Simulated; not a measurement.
# B on Pt(100): change of the work function, part 2 of 2

Aim: the work function of Pt(100) at several coverages of B (hollow site), and the dipole that each adsorbate carries.

Plane-wave DFT, PBE, built-in PAW.

So far, work function, upper face (eV): step 2 (the clean slab) 5.66; step 3 (37 atoms, coverage 0.111 ML, cell 3x3) 5.72; step 4 (17 atoms, coverage 0.25 ML, cell 2x2) 5.77.

## Step 5: Adsorbate added, k-mesh 6×6×1, coverage 0.5 ML

System of this step: BPt8 (B/Pt(100)). The cell holds 18 atoms: 16 Pt and 2 B. Its edges and angles: a = 5.544 Å, b = 5.544 Å, c = 25.076 Å, α = 90.0°, β = 90.0°, γ = 90.0°. Vacuum lies along c.

input.yaml reads:

```yaml
crystal:
  lattice:
    - [5.5437171646, 0.0, 0.0]
    - [0.0, 5.5437171646, 0.0]
    - [0.0, 0.0, 25.0756640547]
  atoms:
    - { symbol: Pt, position: [0.25, 0.25, 0.3589137253] }
    - { symbol: Pt, position: [0.0, 0.0, 0.4370771588] }
    - { symbol: Pt, position: [0.25, 0.25, 0.5170374842] }
    - { symbol: Pt, position: [0.0, 0.0, 0.5957367211] }
    - { symbol: Pt, position: [0.25, 0.75, 0.3589137253] }
    - { symbol: Pt, position: [0.0, 0.5, 0.4370771588] }
    - { symbol: Pt, position: [0.25, 0.75, 0.5170374842] }
    - { symbol: Pt, position: [0.0, 0.5, 0.5957367211] }
    - { symbol: Pt, position: [0.75, 0.25, 0.3589137253] }
    - { symbol: Pt, position: [0.5, 0.0, 0.4370771588] }
    - { symbol: Pt, position: [0.75, 0.25, 0.5170374842] }
    - { symbol: Pt, position: [0.5, 0.0, 0.5957367211] }
    - { symbol: Pt, position: [0.75, 0.75, 0.3589137253] }
    - { symbol: Pt, position: [0.5, 0.5, 0.4370771588] }
    - { symbol: Pt, position: [0.75, 0.75, 0.5170374842] }
    - { symbol: Pt, position: [0.5, 0.5, 0.5957367211] }
    - { symbol: B, position: [0.25, 0.25, 0.6410862747] }
    - { symbol: B, position: [0.75, 0.75, 0.6410862747] }
kpoints:
  mp_grid: { grid: [6, 6, 1] }
hamiltonian:
  xc: pbe
scf:
  occupations: { method: fermi_dirac, width: 0.1 }
  convergence: { dr2_threshold: 1.0e-08 }
efield:
  axis: 3
  dipole_correction: true
  ramp_position: 0.97
  ramp_width: 0.06
relax:
  f_tol: 0.02
  max_steps: 60
  constraints: [{ sites: [0, 1, 4, 5, 8, 9, 12, 13] }]
output:
  dos: { projected: true, e_range: [-8, 4] }
  write_potential: true
  write_density: true
  volumetric_format: npy
  elf: true
```

On the command line:

```console
> dft run input.yaml --threads 4 --pin off --max-ram 16384MiB --backend cpu --events-out ev --progress --plain --runs-dir out
```

Elapsed: 4.1 min, on 4 threads of Arm Neoverse V1, shared host; peak memory 3.4 GiB.

Step by step:

| step | energy less that of the first step (eV) | largest force component (eV/Å) |
| --- | --- | --- |
| 1 | 0.0000 | 3.0649 |
| 2 | -1.5432 | 0.8584 |
| 3 | -1.6636 | 0.2103 |
| 4 | -1.6760 | 0.0237 |
| 5 | -1.6762 | 0.0046 |

The run keeps the 16 symmetry operations that it works with, so distortions that break them were not tested.

The atoms that moved most (Å):

| atom | dx | dy | dz | length |
| --- | --- | --- | --- | --- |
| B18 | 0.000 | 0.000 | -0.247 | 0.247 |
| B17 | 0.000 | 0.000 | -0.247 | 0.247 |
| Pt4 | 0.000 | 0.000 | 0.177 | 0.177 |
| Pt8 | 0.000 | 0.000 | 0.177 | 0.177 |
| Pt16 | 0.000 | 0.000 | 0.177 | 0.177 |
| Pt12 | 0.000 | 0.000 | 0.177 | 0.177 |
| Pt3 | 0.000 | 0.000 | 0.048 | 0.048 |
| Pt15 | 0.000 | 0.000 | 0.048 | 0.048 |

The relaxed structure:

```xyz
18
Lattice="5.5437 0.0000 0.0000 0.0000 5.5437 0.0000 0.0000 0.0000 25.0757" Properties=species:S:1:pos:R:3
Pt    1.3859    1.3859    9.0000
Pt    0.0000    0.0000   10.9600
Pt    1.3859    1.3859   13.0133
Pt    0.0000    0.0000   15.1156
Pt    1.3859    4.1578    9.0000
Pt    0.0000    2.7719   10.9600
Pt    1.3859    4.1578   12.9583
Pt    0.0000    2.7719   15.1156
Pt    4.1578    1.3859    9.0000
Pt    2.7719    0.0000   10.9600
Pt    4.1578    1.3859   12.9583
Pt    2.7719    0.0000   15.1156
Pt    4.1578    4.1578    9.0000
Pt    2.7719    2.7719   10.9600
Pt    4.1578    4.1578   13.0133
Pt    2.7719    2.7719   15.1156
B     1.3859    1.3859   15.8283
B     4.1578    4.1578   15.8283
```

The density of states has structure finer than the step of the table below, so its rows give means over 0.25 eV, whole bins alone (the curve runs from -8 to 1.98 eV). Peaks (eV: height): -4.750: 42.9, -3.670: 38.7, -3.400: 44.2, -3.190: 40.9, -3.070: 45.8, -2.170: 38.6, -0.960: 40.0.

Density of states against energy, zero at the Fermi level; means over each step:

| energy (eV) | density of states (states/eV a cell) |
| --- | --- |
| -7.75 | 1.75 |
| -7.50 | 1.77 |
| -7.25 | 2.22 |
| -7.00 | 6.57 |
| -6.75 | 6.39 |
| -6.50 | 11.1 |
| -6.25 | 13.1 |
| -6.00 | 19.6 |
| -5.75 | 24.6 |
| -5.50 | 25.5 |
| -5.25 | 17.5 |
| -5.00 | 20.5 |
| -4.75 | 21.9 |
| -4.50 | 21.9 |
| -4.25 | 21.5 |
| -4.00 | 25.4 |
| -3.75 | 26.6 |
| -3.50 | 25.4 |
| -3.25 | 31.7 |
| -3.00 | 28.0 |
| -2.75 | 19.9 |
| -2.50 | 26.4 |
| -2.25 | 31.7 |
| -2.00 | 26.6 |
| -1.75 | 24.0 |
| -1.50 | 23.7 |
| -1.25 | 27.0 |
| -1.00 | 30.9 |
| -0.75 | 19.6 |
| -0.50 | 27.9 |
| -0.25 | 21.3 |
| 0.00 | 25.5 |
| 0.25 | 15.2 |
| 0.50 | 10.2 |
| 0.75 | 6.35 |
| 1.00 | 5.45 |
| 1.25 | 4.71 |
| 1.50 | 5.69 |
| 1.75 | 10.0 |

The relaxation took 5 steps and lowered the energy by 1.7 eV; the largest force on the free atoms ends at 0.0046 eV/Å.

The covered face has 5.44 eV, -0.21 eV against the clean one; the bare back face has moved by +0.01 eV, a measure of how thin the slab is.

## Step 6: The covered slab, k-mesh 12×12×1, coverage 1 ML

System of this step: BPt4 (B/Pt(100)). The cell holds 5 atoms: 4 Pt and 1 B. Cell: a = 2.772 Å, b = 2.772 Å, c = 25.076 Å, α = 90.0°, β = 90.0°, γ = 90.0°. Vacuum lies along c.

input.yaml, the sections that differ from step 5:

```yaml
crystal:
  lattice:
    - [2.7718585823, 0.0, 0.0]
    - [0.0, 2.7718585823, 0.0]
    - [0.0, 0.0, 25.0756640547]
  atoms:
    - { symbol: Pt, position: [0.5, 0.5, 0.3589137253] }
    - { symbol: Pt, position: [0.0, 0.0, 0.4370771588] }
    - { symbol: Pt, position: [0.5, 0.5, 0.5170374842] }
    - { symbol: Pt, position: [0.0, 0.0, 0.5957367211] }
    - { symbol: B, position: [0.5, 0.5, 0.6410862747] }
kpoints:
  mp_grid: { grid: [12, 12, 1] }
relax:
  f_tol: 0.02
  max_steps: 60
  constraints: [{ sites: [0, 1] }]
output:
  write_potential: true
  write_density: true
  volumetric_format: npy
# hamiltonian, scf, efield: as in step 5
```

It took 33 s on 4 threads; peak memory 0.57 GiB.

The steps of the relaxation:

| step | energy less that of the first step (eV) | largest force component (eV/Å) |
| --- | --- | --- |
| 1 | 0.0000 | 3.2625 |
| 2 | -0.4691 | 1.3218 |
| 3 | -0.6396 | 0.6254 |
| 4 | -0.6605 | 0.3769 |
| 5 | -0.6703 | 0.0110 |

The run keeps the 8 symmetry operations that it works with, so distortions that break them were not tested.

The atoms that moved most (Å):

| atom | dx | dy | dz | length |
| --- | --- | --- | --- | --- |
| Pt4 | 0.000 | 0.000 | 0.279 | 0.279 |
| B5 | 0.000 | 0.000 | -0.174 | 0.174 |
| Pt3 | 0.000 | 0.000 | 0.032 | 0.032 |

The relaxed structure:

```xyz
5
Lattice="2.7719 0.0000 0.0000 0.0000 2.7719 0.0000 0.0000 0.0000 25.0757" Properties=species:S:1:pos:R:3
Pt    1.3859    1.3859    9.0000
Pt    0.0000    0.0000   10.9600
Pt    1.3859    1.3859   12.9968
Pt    0.0000    0.0000   15.2171
B     1.3859    1.3859   15.9021
```

Running mean over 1.96 Å of the planar mean; the ramp of the sawtooth is left out. Electron's electrostatic potential energy less the Fermi level against z:

z (Å), electron's electrostatic potential energy less the Fermi level (eV) and a bar from the least value:
```
      3.5        5.7 ##############################
      4.0        5.7 ##############################
      4.5        5.7 ##############################
      5.0        5.7 ##############################
      5.5        5.7 ##############################
      6.0        5.6 ##############################
      6.5        5.5 ##############################
      7.0        5.0 #############################
      7.5        2.6 ##########################
      8.0       -3.0 ###################
      8.5       -8.8 ###########
      9.0      -11.3 ########
      9.5      -11.8 #######
     10.0      -12.0 #######
     10.5      -12.0 #######
     11.0      -12.0 #######
     11.5      -11.5 ########
     12.0      -11.2 ########
     12.5      -11.5 ########
     13.0      -11.8 #######
     13.5      -10.8 ########
     14.0       -9.9 ##########
     14.5      -11.7 #######
     15.0      -15.9 ##
     15.5      -17.3 
     16.0      -13.3 #####
     16.5       -6.2 ##############
     17.0        0.1 #######################
     17.5        3.0 ##########################
     18.0        3.7 ###########################
     18.5        3.9 ############################
     19.0        3.9 ############################
     19.5        4.0 ############################
     20.0        4.0 ############################
     20.5        4.0 ############################
     21.0        4.0 ############################
     21.5        4.0 ############################
     22.0        4.0 ############################
```

The relaxation took 5 steps and lowered the energy by 0.67 eV; the largest force on the free atoms ends at 0.011 eV/Å.

The covered face has 3.96 eV, -1.70 eV against the clean one; the bare back face has moved by +0.02 eV, a measure of how thin the slab is.

## Step 7: Work function against coverage

This step: plane-wave DFT, PBE, built-in PAW; work function against coverage.

The runs are now put side by side.

Numbers from this step:

```
work function of the clean face     : 5.655 eV
largest change of the work function : -1.698 eV
```

Table of work function of the covered face by coverage:

| coverage (adsorbates/nm²) | work function of the covered face (eV) |
| --- | --- |
| 0.00 | 5.66 |
| 1.45 | 5.72 |
| 3.25 | 5.77 |
| 6.51 | 5.44 |
| 13.02 | 3.96 |

The dipole per adsorbate comes from the change of the cell's dipole. Coverage, by row:

| coverage (1/nm²) | coverage (ML) | work function (eV) | change (eV) | dipole per adsorbate, positive end outwards (debye) | mean height of the added atoms over the highest substrate atom (Å) |
| --- | --- | --- | --- | --- | --- |
| 1.446 | 0.1111 | 5.725 | 0.06967 | -0.106 | 0.2972 |
| 3.254 | 0.25 | 5.765 | 0.1098 | -0.079 | 0.441 |
| 6.508 | 0.5 | 5.443 | -0.2125 | 0.093 | 0.7127 |
| 13.02 | 1 | 3.958 | -1.698 | 0.351 | 0.6849 |

## Step 8: Summary of results

```yaml
work_function_of_the_clean_face: 5.66 eV
work_function_at_0p11_ml: 5.72 eV
work_function_at_0p25_ml: 5.77 eV
work_function_at_0p5_ml: 5.44 eV
work_function_at_1_ml: 3.96 eV
dipole_per_adsorbate_at_0p11_ml_positive_end_outwards: -0.11 D
```

At the lowest coverage B changes the work function of Pt(100) by under 0.15 eV, within the error of so thin a slab; the largest change, -1.70 eV, comes at higher coverage. The slab has 4 layers, at the tabulated experimental lattice constant, one starting site was run, and quantum-size effects of a slab this thin can reach one or two tenths of an eV.

[Logs are printed without paths, hosts, clocks, repeated set-up lines and the standing remarks that a program may print on its own settings, such as how far it seeks lower states.]

[Hosts, paths, dates, database ids (printed as entryN), source tags and the programs' standing remarks are cut or masked in the printed files.]

[Maps of the electrostatic potential energy from the program leave out the sawtooth potential of an applied field or a dipole correction, so their vacuum need not be flat; planar profiles and work functions include it.]

[The density of states shown here was stored with 400 of the rows of the run's finer table, so its peaks can read low, often by over a quarter, or be missed, and its means over a window can be off by a tenth or more.]
